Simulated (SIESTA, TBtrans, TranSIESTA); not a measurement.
# Transport through Bi chain with one bond drawn out by 1.4 Å

How does Bi chain with one bond drawn out by 1.4 Å carry current as the voltage rises? The current runs along the third cell vector; the first and last atoms are layers of the leads.

Method: PBE, numerical atomic orbitals (SZP), PseudoDojo norm-conserving files converted to PSML; Green functions with half-infinite leads, in the first sound run; inputs show where later runs differ, in SIESTA 5.4.2, TranSIESTA 5.4.2 and TBtrans 5.4.2.

**1. The structure**

The cell holds 10 atoms: 10 Bi. Cell: a = 9.000 Å, b = 9.000 Å, c = 30.400 Å, α = 90.0°, β = 90.0°, γ = 90.0°. Regions: left electrode layer, 3 atoms (3 Bi); scattering region, 4 atoms (4 Bi); right electrode layer, 3 atoms (3 Bi). Vacuum lies along a and b. The structure's axis is c.

Structure file:

```xyz
10
Lattice="9.0000 0.0000 0.0000 0.0000 9.0000 0.0000 0.0000 0.0000 30.4000" Properties=species:S:1:pos:R:3
Bi    4.5000    4.5000    1.4500
Bi    4.5000    4.5000    4.3500
Bi    4.5000    4.5000    7.2500
Bi    4.5000    4.5000   10.1500
Bi    4.5000    4.5000   13.0500
Bi    4.5000    4.5000   17.3500
Bi    4.5000    4.5000   20.2500
Bi    4.5000    4.5000   23.1500
Bi    4.5000    4.5000   26.0500
Bi    4.5000    4.5000   28.9500
```

**2. The electrode**

First the electrode alone: a periodic run of one principal layer, saved for the self-energies. Its Fermi level is the reference for all that follows.

ELEC.fdf reads:

```
SystemLabel ELEC
NumberOfAtoms 3
NumberOfSpecies 1
%block ChemicalSpeciesLabel
  1 83 Bi
%endblock ChemicalSpeciesLabel
LatticeConstant 1.0 Ang
%block LatticeVectors
  9.000000 0.000000 0.000000
  0.000000 9.000000 0.000000
  0.000000 0.000000 8.700000
%endblock LatticeVectors
AtomicCoordinatesFormat Ang
%block AtomicCoordinatesAndAtomicSpecies
  4.500000 4.500000 1.450000 1
  4.500000 4.500000 4.350000 1
  4.500000 4.500000 7.250000 1
%endblock AtomicCoordinatesAndAtomicSpecies
XC.Functional GGA
XC.Authors PBE
PAO.BasisSize SZP
PAO.EnergyShift 0.01 Ry
PAO.SplitNorm 0.15
Mesh.Cutoff 250 Ry
ElectronicTemperature 300 K
Spin non-polarized
MaxSCFIterations 200
SCF.MustConverge true
SCF.DM.Tolerance 0.0001
SCF.H.Tolerance 0.001 eV
SCF.Mixer.Method Pulay
SCF.Mixer.Weight 0.1
SCF.Mixer.History 10
WriteMullikenPop 1
%block kgrid.MonkhorstPack
  1 0 0 0.0
  0 1 0 0.0
  0 0 36 0.0
%endblock kgrid.MonkhorstPack
Diag.ParallelOverK true
TS.HS.Save true
TS.DE.Save true
```

Command:

```console
$ OMP_NUM_THREADS=1 mpirun -n 2 siesta ELEC.fdf > main.lead.out
```

Log:

```text
[set-up: chosen lines alone; mixer, timer, moment and ruler lines and repeats of a warning are left out throughout]
                           *  WELCOME TO SIESTA  *
reinit: Reading from file ELEC.fdf
reinit: System Label: ELEC
Semicore shell(s) with 10 electrons included in the valence for Bi
%block PAO.Basis                 # Define Basis set
# WARNING: This information might be incomplete!
Bi                    4                    # Species label, number of l-shells
 n=6   0   1                         # n, l, Nzeta
   5.149
   1.000
 n=6   1   1                         # n, l, Nzeta
   7.025
   1.000
 n=5   2   1                         # n, l, Nzeta
   3.455
   1.000
 n=6   2   1                         # n, l, Nzeta
   7.025
   1.000
%endblock PAO.Basis
siesta: System type = chain
initatomlists: Number of atoms, orbitals, and projectors:      3    42    54
redata: Spin configuration                          = none
redata: Mesh Cutoff                                 =   250.0000 Ry
redata: Max. number of SCF Iter                     =      200
Total number of electrons:    45.000000
siesta: k-grid: Number of k-points = 19
Attempting to read DM from file... Failed...
InitMesh: MESH = 90 x 90 x 90 = 729000
InitMesh: Mesh cutoff (required, used) =   250.000   276.377 Ry
[...]
iscf     Eharris(eV)        E_KS(eV)     FreeEng(eV)     dDmax    Ef(eV) dHmax(eV)
   scf:    1    -6693.524093    -6690.170412    -6690.176113  0.485150 -3.387264  3.147507
   scf:    2    -6690.257379    -6690.214173    -6690.219778  0.005990 -3.476161  2.761935
   scf:    3    -6690.492798    -6690.369179    -6690.374982  0.052041 -4.149747  0.050327
   scf:    4    -6690.369321    -6690.369252    -6690.375023  0.000483 -4.142070  0.017336
   scf:    5    -6690.369427    -6690.369341    -6690.375048  0.000583 -4.139393  0.012532
   scf:    6    -6690.369341    -6690.369341    -6690.375048  0.000026 -4.139808  0.010765
   scf:    7    -6690.369334    -6690.369337    -6690.375050  0.000158 -4.142549  0.000192
mix: Pulay -- inversion failed, > SVD [rank/size] 3 / 6
   scf:    8    -6690.369337    -6690.369337    -6690.375050  0.000003 -4.142591  0.000014
SCF Convergence by DM+H criterion
max |DM_out - DM_in|         :     0.0000025976
max |H_out - H_in|      (eV) :     0.0000141848
SCF cycle converged after 8 iterations
[...]
siesta: E_KS(eV) =            -6690.3693
[...]
Max    0.000000    constrained
[...]
siesta: Final energy (eV):
siesta:  Band Struct. =    -937.016822
siesta:       Kinetic =    3189.156101
siesta:       Hartree =    4109.594891
siesta:         Edftu =       0.000000
siesta:       Eso     =       0.000000
siesta:    Ext. field =       0.000000
siesta:         Exch. =   -1655.924221
siesta:         Corr. =    -108.295807
siesta:     Bulk bias =       0.000000
siesta:   Exch.-corr. =   -1764.220028
siesta:  Ion-electron =  -11328.940278
siesta:       Ion-ion =    -895.960023
siesta:       Ekinion =       0.000000
siesta: D3 dispersion =       0.000000
siesta:         Total =   -6690.369337
siesta:         Fermi =      -4.142591
[...]
WARNING: BASIS_ENTHALPY and BASIS_HARRIS_ENTHALPY files are deprecated. They will be removed in future releases.
[...]
Mulliken Atomic Populations:
Atom #   charge [q] valence [e]  Species
     1     0.000000   15.000000  Bi
     2     0.000000   15.000000  Bi
     3    -0.000000   15.000000  Bi
--------------------
 Total     0.000000
[...]
Job completed
Job completed
```

It took 3.8 s on 2 MPI ranks of Arm Neoverse V2, shared host; peak memory 0.41 GiB.

Numbers from this step:

| Item | Value |
| --- | --- |
| free energy | -6690.3750 eV |
| Fermi energy | -4.143 eV |
| orbitals | 42 |
| largest coupling past the next principal layer | 0 eV |

SIESTA lists orbital radii in bohr. The longest on the lead's atoms, 7.03 bohr, is 3.72 Å, so two such orbitals overlap up to 7.43 Å; the nearest atoms of layers two apart are 11.60 Å apart. The projectors of the pseudopotentials let the Hamiltonian reach a little farther than the overlap.

The open system couples each principal layer to its neighbours alone. The stored Hamiltonian has no element past the next layer.

**3. Self-consistent junction, 0 V, case first run**

This step: PBE, numerical atomic orbitals (SZP), PseudoDojo norm-conserving files converted to PSML; open system by non-equilibrium Green functions (TranSIESTA 5.4.2).

The scattering region is made self-consistent with the leads attached; the density comes from a contour in the complex plane, and the charge is free to flow in or out.

DEV.fdf reads:

```
SystemLabel DEV
NumberOfAtoms 10
NumberOfSpecies 1
%block ChemicalSpeciesLabel
  1 83 Bi
%endblock ChemicalSpeciesLabel
LatticeConstant 1.0 Ang
%block LatticeVectors
  9.000000 0.000000 0.000000
  0.000000 9.000000 0.000000
  0.000000 0.000000 30.400000
%endblock LatticeVectors
AtomicCoordinatesFormat Ang
%block AtomicCoordinatesAndAtomicSpecies
  4.500000 4.500000 1.450000 1
  4.500000 4.500000 4.350000 1
  4.500000 4.500000 7.250000 1
  4.500000 4.500000 10.150000 1
  4.500000 4.500000 13.050000 1
  4.500000 4.500000 17.350000 1
  4.500000 4.500000 20.250000 1
  4.500000 4.500000 23.150000 1
  4.500000 4.500000 26.050000 1
  4.500000 4.500000 28.950000 1
%endblock AtomicCoordinatesAndAtomicSpecies
XC.Functional GGA
XC.Authors PBE
PAO.BasisSize SZP
PAO.EnergyShift 0.01 Ry
PAO.SplitNorm 0.15
Mesh.Cutoff 250 Ry
ElectronicTemperature 300 K
Spin non-polarized
MaxSCFIterations 200
SCF.MustConverge true
SCF.DM.Tolerance 0.002
SCF.H.Tolerance 0.03 eV
TS.SCF.DM.Tolerance 0.0001
TS.SCF.H.Tolerance 2.205e-04 Ry
SCF.Mixer.Method Pulay
SCF.Mixer.Weight 0.1
SCF.Mixer.History 10
WriteMullikenPop 1
%block kgrid.MonkhorstPack
  1 0 0 0.0
  0 1 0 0.0
  0 0 5 0.0
%endblock kgrid.MonkhorstPack
%block TS.Elecs
  Left
  Right
%endblock TS.Elecs
%block TS.Elec.Left
  HS ELEC.TSHS
  DM-init bulk
  chemical-potential Left
  semi-inf-direction -A3
  electrode-position 1
  bulk true
  Eta 0.0001 eV
  Out-of-core true
  tbt.Out-of-core false
%endblock TS.Elec.Left
%block TS.Elec.Right
  HS ELEC.TSHS
  DM-init bulk
  chemical-potential Right
  semi-inf-direction +A3
  electrode-position end -1
  bulk true
  Eta 0.0001 eV
  Out-of-core true
  tbt.Out-of-core false
%endblock TS.Elec.Right
%block TS.ChemPots
  Left
  Right
%endblock TS.ChemPots
%block TS.ChemPot.Left
  mu V/2
  contour.eq
    begin
      C-Left
      T-Left
    end
%endblock TS.ChemPot.Left
%block TS.Contour.C-Left
  part circle
  from -50.0 eV + V/2 to -10 kT + V/2
  points 25
  method g-legendre
%endblock TS.Contour.C-Left
%block TS.Contour.T-Left
  part tail
  from prev to inf
  points 10
  method g-fermi
%endblock TS.Contour.T-Left
%block TS.ChemPot.Right
  mu -V/2
  contour.eq
    begin
      C-Right
      T-Right
    end
%endblock TS.ChemPot.Right
%block TS.Contour.C-Right
  part circle
  from -50.0 eV - V/2 to -10 kT - V/2
  points 25
  method g-legendre
%endblock TS.Contour.C-Right
%block TS.Contour.T-Right
  part tail
  from prev to inf
  points 10
  method g-fermi
%endblock TS.Contour.T-Right
TS.Elecs.Neglect.Principal true
TS.Contours.Eq.Pole 2.5 eV
%block TS.Contours.nEq
  neq
%endblock TS.Contours.nEq
%block TS.Contour.nEq.neq
  part line
  from -|V|/2 - 5 kT to |V|/2 + 5 kT
  delta 0.02 eV
  method mid-rule
%endblock TS.Contour.nEq.neq
SaveElectrostaticPotential true
DM.UseSaveDM true
SolutionMethod transiesta
TS.Voltage 0 eV
TS.SCF.dQ.Converge false
TS.Contours.nEq.Eta 0.005 eV
```

Command:

```console
$ OMP_NUM_THREADS=1 mpirun -n 2 siesta DEV.fdf > main.scf0.out
```

Log:

```text
[set-up: chosen lines alone; mixer, timer, moment and ruler lines and repeats of a warning are left out throughout]
                           *  WELCOME TO SIESTA  *
reinit: Reading from file DEV.fdf
reinit: System Label: DEV
Semicore shell(s) with 10 electrons included in the valence for Bi
# WARNING: This information might be incomplete!
siesta: System type = chain
initatomlists: Number of atoms, orbitals, and projectors:     10   140   180
redata: Spin configuration                          = none
redata: Mesh Cutoff                                 =   250.0000 Ry
redata: Max. number of SCF Iter                     =      200
Total number of electrons:   150.000000
siesta: k-grid: Number of k-points = 3
ts: Voltage                                         =    0.0000 Volts
ts: Electronic temperature                          =  300.000000 K
ts: Solution method                                 =    BTD
ts:           >> Electrodes <<
ts: >> Left
ts:   Semi-infinite direction for electrode         = negative wrt. E3
ts:   Chemical shift                                =    0.000000 eV
ts:   Electronic temperature                        =  300.000000 K
ts:   Bulk H, S in electrode region                 =    T
ts: >> Right
ts:   Semi-infinite direction for electrode         = positive wrt. E3
ts:   Chemical shift                                =    0.000000 eV
ts:   Electronic temperature                        =  300.000000 K
ts:   Bulk H, S in electrode region                 =    T
ts:            >> Residual contour <<
ts:    Number of poles                              =   16
ts:          >> Equilibrium contour <<
 Left principal cell is perfect!
 Right principal cell is perfect!
Attempting to read DM, EDM from TSDE file... Failed...
Attempting to read DM from file... Failed...
transiesta: Initialization run using siesta
InitMesh: MESH = 90 x 90 x 300 = 2430000
InitMesh: Mesh cutoff (required, used) =   250.000   269.152 Ry
[...]
iscf     Eharris(eV)        E_KS(eV)     FreeEng(eV)     dDmax    Ef(eV) dHmax(eV)
   scf:    1   -22312.612448   -22299.784126   -22299.841756  0.663016 -3.397039  3.292801
   scf:    2   -22300.040818   -22299.917021   -22299.974470  0.009818 -3.500634  2.816543
   scf:    3   -22299.753357   -22299.988584   -22300.046039  0.034127 -3.774667  4.052105
   scf:    4   -22300.382542   -22300.334573   -22300.391300  0.060157 -4.157264  0.217429
   scf:    5   -22300.338842   -22300.338068   -22300.394843  0.003727 -4.178509  0.053105
   scf:    6   -22300.339277   -22300.338832   -22300.395625  0.002636 -4.180799  0.069106
   scf:    7   -22300.339828   -22300.339451   -22300.396133  0.003315 -4.180690  0.022451
   scf:    8   -22300.338994   -22300.339281   -22300.395939  0.001046 -4.199288  0.053891
   scf:    9   -22300.339442   -22300.339465   -22300.396110  0.001642 -4.184085  0.026841
SCF Convergence by DM+H criterion
max |DM_out - DM_in|         :     0.0016424892
max |H_out - H_in|      (eV) :     0.0268409587
SCF cycle converged after 9 iterations
[...]
*  WELCOME TO TRANSIESTA  *
[...]
transiesta: Initializing bulk DM in electrodes.
[...]
transiesta: Charge distribution, target =    150.00000
Total charge                  [Q]  :    149.91260
Device                        [D]  :     59.23227
Left                          [E1] :    44.19563
Left                 / device [C1] :     0.74235
Right                         [E2] :    44.19563
Right                / device [C2] :     0.74235
Other                         [O]  :      0.80437
Excess charge                [dQ]  : -8.73951E-02
ts-q:         D        E1        C1        E2        C2         dQ
ts-q:    59.295    44.196     0.739    44.196     0.739 -0.316E-01
[...]
iscf     Eharris(eV)        E_KS(eV)     FreeEng(eV)     dDmax    Ef(eV) dHmax(eV)
ts-scf:    1   -26188.424106   -26187.993654   -26187.993654  0.043551 -4.184085  0.347993
ts-q:    59.191    44.196     0.741    44.196     0.741 -0.132E+00
ts-scf:    2   -26187.169771   -26187.613027   -26187.613027  0.022419 -4.184085  0.641311
ts-q:    59.256    44.196     0.744    44.196     0.744 -0.608E-01
ts-scf:    3   -26188.285874   -26187.949267   -26187.949267  0.014827 -4.184085  0.231381
ts-q:    59.257    44.196     0.756    44.196     0.756 -0.345E-01
ts-scf:    4   -26188.482710   -26188.214994   -26188.214994  0.006092 -4.184085  0.092200
ts-q:    59.243    44.196     0.759    44.196     0.759 -0.431E-01
ts-scf:    5   -26188.209437   -26188.212994   -26188.212994  0.001694 -4.184085  0.019079
ts-q:    59.244    44.196     0.760    44.196     0.760 -0.414E-01
ts-scf:    6   -26188.196605   -26188.204707   -26188.204707  0.001451 -4.184085  0.008165
ts-q:    59.240    44.196     0.759    44.196     0.759 -0.467E-01
ts-scf:    7   -26188.139710   -26188.172628   -26188.172628  0.000564 -4.184085  0.020281
ts-q:    59.245    44.196     0.760    44.196     0.760 -0.401E-01
ts-scf:    8   -26188.242621   -26188.207182   -26188.207182  0.000688 -4.184085  0.012754
ts-q:    59.244    44.196     0.759    44.196     0.759 -0.414E-01
ts-scf:    9   -26188.193690   -26188.200530   -26188.200530  0.000216 -4.184085  0.006989
ts-q:    59.243    44.196     0.759    44.196     0.759 -0.433E-01
ts-scf:   10   -26188.180331   -26188.190574   -26188.190574  0.000218 -4.184085  0.004177
ts-q:    59.243    44.196     0.759    44.196     0.759 -0.433E-01
ts-scf:   11   -26188.191317   -26188.190941   -26188.190941  0.000013 -4.184085  0.003655
ts-q:    59.243    44.196     0.759    44.196     0.759 -0.426E-01
ts-scf:   12   -26188.198610   -26188.194723   -26188.194723  0.000084 -4.184085  0.000582
SCF Convergence by DM+H criterion
max |DM_out - DM_in|         :     0.0000835268
max |H_out - H_in|      (eV) :     0.0005822144
     Q(TS) - Q(dev)          :    -0.0425604914
SCF cycle converged after 12 iterations
[...]
siesta: E_KS(eV) =           -22300.3325
[...]
Max    1.409570    constrained
[...]
Max    1.409570    constrained
[...]
transiesta: Charge distribution, target =    150.00000
Total charge                  [Q]  :    149.95744
Device                        [D]  :     59.24319
Left                          [E1] :    44.19563
Left                 / device [C1] :     0.75931
Right                         [E2] :    44.19563
Right                / device [C2] :     0.75931
Other                         [O]  :      0.80437
Excess charge                [dQ]  : -4.25605E-02
[...]
siesta: Final energy (eV):
siesta:  Band Struct. =   -3128.361182
siesta:       Kinetic =   10630.683324
siesta:       Hartree =   13606.392980
siesta:         Edftu =       0.000000
siesta:       Eso     =       0.000000
siesta:    Ext. field =       0.000000
siesta:         Exch. =   -5519.285356
siesta:         Corr. =    -360.543635
siesta:     Bulk bias =       0.000000
siesta:   Exch.-corr. =   -5879.828991
siesta:  Ion-electron =  -37585.089630
siesta:       Ion-ion =   -3072.490184
siesta:       Ekinion =       0.000000
siesta: D3 dispersion =       0.000000
siesta:         Total =  -22300.332502
ts:         E-dN  =       0.000000
ts:     Band Stru =   -1250.133236
ts:       Kinetic =    4256.500130
ts:      Ion-elec =  -35098.768658
ts:         Total =  -26188.194723
siesta:         Fermi =      -4.184085
siesta: Atomic forces (eV/Ang):
siesta:      1    0.000000    0.000000    0.008869
siesta:      2    0.000000   -0.000000    0.079275
siesta:      3   -0.000000    0.000000   -0.407283
siesta:      4   -0.000000    0.000000    1.409570
siesta:      5    0.000000   -0.000000   -0.486830
siesta:      6   -0.000000    0.000000    0.486830
siesta:      7    0.000000   -0.000000   -1.409570
siesta:      8    0.000000    0.000000    0.407283
siesta:      9   -0.000000    0.000000   -0.079275
siesta:     10   -0.000000   -0.000000   -0.008869
siesta: ----------------------------------------
siesta:    Tot    0.000000    0.000000   -0.000000
[...]
WARNING: BASIS_ENTHALPY and BASIS_HARRIS_ENTHALPY files are deprecated. They will be removed in future releases.
[...]
Mulliken Atomic Populations:
Atom #   charge [q] valence [e]  Species
     1     0.000000   15.000000  Bi
     2    -0.000282   15.000282  Bi
     3     0.022812   14.977188  Bi
     4    -0.021380   15.021380  Bi
     5     0.020130   14.979870  Bi
     6     0.020130   14.979870  Bi
     7    -0.021380   15.021380  Bi
     8     0.022812   14.977188  Bi
     9    -0.000282   15.000282  Bi
    10    -0.000000   15.000000  Bi
--------------------
 Total     0.042560
[...]
dhscf: Vacuum level (max, mean) =    0.040939   -0.051427 eV
[...]
Job completed
Job completed
```

Run time: 22 s. Hardware: 2 MPI ranks; peak memory 0.66 GiB.

This step gave:

```
orbitals                         : 140
excess charge of the open region : -0.0426 e
```

The open region is not held to a fixed charge; it ends 0.043 electron under neutrality, which can shift levels.

(Part 1 of 4 ends here.)

[Logs are printed without paths, hosts, clocks, repeated set-up lines and the standing remarks that a program may print on its own settings, such as how far it seeks lower states.]

[Hosts, paths, dates, database ids (printed as entryN), source tags and the programs' standing remarks are cut or masked in the printed files.]

[The hand estimate by Mott's formula is printed only where it lies within 25 % of the full integral.]
